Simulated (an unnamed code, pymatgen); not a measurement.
**Simulating diffraction from Zn2Ga**

Wanted: positions, intensities and indices of the lines of Zn2Ga. A made-up structure: cell and coordinates come from a PBE relaxation of a made-up starting structure.

Library: pymatgen 2026.9.24; kinematic powder X-ray diffraction, neutral independent atoms without anomalous dispersion, Lorentz-polarisation factor of an unpolarised beam without monochromator. For the neutron runs: kinematic powder neutron diffraction, constant wavelength, bound coherent scattering lengths of natural elements, Lorentz factor 1/(sin² θ cos θ), nuclear scattering alone.

## Run 1: Mo Kα1 X-rays, λ = 0.7093 Å

run.py:

```python
from pymatgen.analysis.diffraction.xrd import XRDCalculator
from pymatgen.core import Lattice, Structure

s = Structure.from_spacegroup(
    "I4/mcm", Lattice.tetragonal(6.34569, 5.23276),
    ["Ga", "Zn"],
    [[0, 0, 0.25],
     [0.35745, 0.14255, 0.5]], tol=1e-3)
print(s.composition.formula, "|", len(s), "sites | density %.3f g/cm^3" % s.density)
calc = XRDCalculator(wavelength="MoKa1")
pat = calc.get_pattern(s, two_theta_range=(1, 40))
rows = sorted(zip(pat.y, pat.x, pat.d_hkls, pat.hkls), key=lambda r: -r[0])[:25]
print("the strongest lines\n     I   2theta       d  hkl")
for i, tt, d, hkls in rows:
    print("%6.1f %8.3f %7.4f  " % (i, tt, d) + " ".join("(" + " ".join(map(str, h["hkl"])) + ")x%d" % h["multiplicity"] for h in hkls))
```

```console
$ python run.py
```

```text
Zn8 Ga4 | 12 sites | density 6.322 g/cm^3
the strongest lines
     I   2theta       d  hkl
 100.0   16.346  2.4946  (2 1 1)x16
  54.6   20.359  2.0067  (3 1 0)x8
  54.0   18.055  2.2602  (1 1 2)x8
  27.8   30.311  1.3565  (4 0 2)x8
  25.8   20.238  2.0186  (2 0 2)x8
  21.5   27.615  1.4860  (2 1 3)x16
  20.8   31.701  1.2985  (3 3 2)x8
  14.8   37.764  1.0959  (3 1 4)x16
  13.5   35.938  1.1496  (5 2 1)x16
  10.2   18.190  2.2435  (2 2 0)x4
   9.9   24.550  1.6682  (3 2 1)x16
   8.3   28.948  1.4189  (4 2 0)x8
   7.0   31.459  1.3082  (0 0 4)x2
   6.9   12.835  3.1728  (2 0 0)x4
   6.4   24.038  1.7031  (2 2 2)x8
   6.2   36.861  1.1218  (4 4 0)x4
   5.8   15.581  2.6164  (0 0 2)x2
   4.5   33.115  1.2445  (5 1 0)x8
   4.0   27.796  1.4765  (4 1 1)x16
   3.6   33.269  1.2389  (3 2 3)x16
   3.5   39.185  1.0576  (6 0 0)x4
   2.7    9.067  4.4871  (1 1 0)x4
   2.3   36.579  1.1301  (2 2 4)x8
   2.2   33.038  1.2473  (4 2 2)x16
   2.0   36.791  1.1238  (5 1 2)x16
```

Time and hardware: 1.1 s on 4 threads of Arm Neoverse V2 (shared host), peak memory 0.19 GiB.

25 lines are printed; the strongest is 211 at 16.35° (d = 2.495 Å).

## Run 2: neutrons of λ = 2.52 Å

Contents of run.py:

```python
from pymatgen.analysis.diffraction.neutron import NDCalculator
from pymatgen.core import Lattice, Structure

s = Structure.from_spacegroup(
    "I4/mcm", Lattice.tetragonal(6.34569, 5.23276),
    ["Ga", "Zn"],
    [[0, 0, 0.25],
     [0.35745, 0.14255, 0.5]], tol=1e-3)
print(s.composition.formula, "|", len(s), "sites | density %.3f g/cm^3" % s.density)
calc = NDCalculator(wavelength=2.52, debye_waller_factors={"Ga": 0.4, "Zn": 0.6})
pat = calc.get_pattern(s, two_theta_range=(10, 80))
print("two_theta,d_spacing,intensity,reflections")
for tt, d, i, hkls in zip(pat.x, pat.d_hkls, pat.y, pat.hkls):
    if i < 0.5:
        continue
    print(f"{tt:.3f},{d:.4f},{i:.2f}," + " ".join("(" + " ".join(map(str, h["hkl"])) + ")x%d" % h["multiplicity"] for h in hkls))
```

```console
$ python run.py
```

```text
Zn8 Ga4 | 12 sites | density 6.322 g/cm^3
two_theta,d_spacing,intensity,reflections
32.617,4.4871,8.26,(1 1 0)x4
46.797,3.1728,12.12,(2 0 0)x4
57.577,2.6164,2.93,(0 0 2)x2
60.674,2.4946,100.00,(2 1 1)x16
67.762,2.2602,78.48,(1 1 2)x8
68.335,2.2435,17.40,(2 2 0)x4
77.247,2.0186,45.81,(2 0 2)x8
77.791,2.0067,88.34,(3 1 0)x8
```

Run time: 1.1 s on 4 threads of Arm Neoverse V2 (shared host), peak memory 0.19 GiB.

8 lines are printed; the strongest is 211 at 60.67° (d = 2.495 Å).

## Run 3: Cu Kα (mean) X-rays, λ = 1.54184 Å

File sample.cif:

```cif
data_sample
_cell_length_a 6.34569
_cell_length_b 6.34569
_cell_length_c 5.23276
_cell_angle_alpha 90.0000
_cell_angle_beta 90.0000
_cell_angle_gamma 90.0000
_space_group_name_H-M_alt 'I4/mcm'
_space_group_IT_number 140
loop_
_space_group_symop_operation_xyz
  'x,y,z'
  '-x,-y,-z'
  '-y,x,z'
  'y,-x,-z'
  '-x,-y,z'
  'x,y,-z'
  'y,-x,z'
  '-y,x,-z'
  'x,-y,-z+1/2'
  '-x,y,z+1/2'
  '-y,-x,-z+1/2'
  'y,x,z+1/2'
  '-x,y,-z+1/2'
  'x,-y,z+1/2'
  'y,x,-z+1/2'
  '-y,-x,z+1/2'
  'x+1/2,y+1/2,z+1/2'
  '-x+1/2,-y+1/2,-z+1/2'
  '-y+1/2,x+1/2,z+1/2'
  'y+1/2,-x+1/2,-z+1/2'
  '-x+1/2,-y+1/2,z+1/2'
  'x+1/2,y+1/2,-z+1/2'
  'y+1/2,-x+1/2,z+1/2'
  '-y+1/2,x+1/2,-z+1/2'
  'x+1/2,-y+1/2,-z'
  '-x+1/2,y+1/2,z'
  '-y+1/2,-x+1/2,-z'
  'y+1/2,x+1/2,z'
  '-x+1/2,y+1/2,-z'
  'x+1/2,-y+1/2,z'
  'y+1/2,x+1/2,-z'
  '-y+1/2,-x+1/2,z'
loop_
_atom_site_label
_atom_site_type_symbol
_atom_site_fract_x
_atom_site_fract_y
_atom_site_fract_z
_atom_site_occupancy
  Ga1 Ga 0.000000 0.000000 0.250000 1
  Zn1 Zn 0.35745 0.14255 0.500000 1
```

Contents of run.py:

```python
from pymatgen.analysis.diffraction.xrd import XRDCalculator
from pymatgen.core import Structure

s = Structure.from_file("sample.cif")
print(s.composition.formula, "|", len(s), "sites | density %.3f g/cm^3" % s.density)
calc = XRDCalculator(wavelength="CuKa", debye_waller_factors={"Ga": 1.25, "Zn": 1.53})
pat = calc.get_pattern(s, two_theta_range=(5, 75))
print("2theta      d       I   hkl x multiplicity")
for tt, d, i, hkls in zip(pat.x, pat.d_hkls, pat.y, pat.hkls):
    if i >= 0.5:
        print("%7.3f %7.4f %7.2f  " % (tt, d, i) + " ".join("(" + " ".join(map(str, h["hkl"])) + ")x%d" % h["multiplicity"] for h in hkls))
```

```console
$ python run.py
```

```text
Zn8 Ga4 | 12 sites | density 6.322 g/cm^3
2theta      d       I   hkl x multiplicity
 19.786  4.4871    3.31  (1 1 0)x4
 28.124  3.1728    7.72  (2 0 0)x4
 34.273  2.6164    5.78  (0 0 2)x2
 36.002  2.4946  100.00  (2 1 1)x16
 39.886  2.2602   52.17  (1 1 2)x8
 40.195  2.2435    9.92  (2 2 0)x4
 44.904  2.0186   23.50  (2 0 2)x8
 45.185  2.0067   49.17  (3 1 0)x8
 53.828  1.7031    5.23  (2 2 2)x8
 55.051  1.6682    7.60  (3 2 1)x16
 58.149  1.5864    1.16  (4 0 0)x4
 62.502  1.4860   14.84  (2 1 3)x16
 62.949  1.4765    2.76  (4 1 1)x16
 65.818  1.4189    5.71  (4 2 0)x8
 69.264  1.3565   18.01  (4 0 2)x8
 72.215  1.3082    4.37  (0 0 4)x2
 72.841  1.2985   12.97  (3 3 2)x8
```

Time and hardware: 1.1 s on 4 threads of Arm Neoverse V2, on a shared host, peak memory 0.2 GiB.

17 lines are printed; the strongest is 211 at 36.00° (d = 2.495 Å).

**Reading.** The cell of run 1 is tetragonal, I4/mcm. All indices obey h+k+l=2n, so the lattice is body-centred (I). Further conditions: 0kl: l=2n (conditions on zones mark glide planes, those on rows screw axes). Absences alone leave I4cm, I-4c2 and I4/mcm; intensities must choose among them.

[Logs are printed without paths, hosts, clocks, repeated set-up lines and the standing remarks that a program may print on its own settings, such as how far it seeks lower states.]

[A formula made up here can match a known compound.]
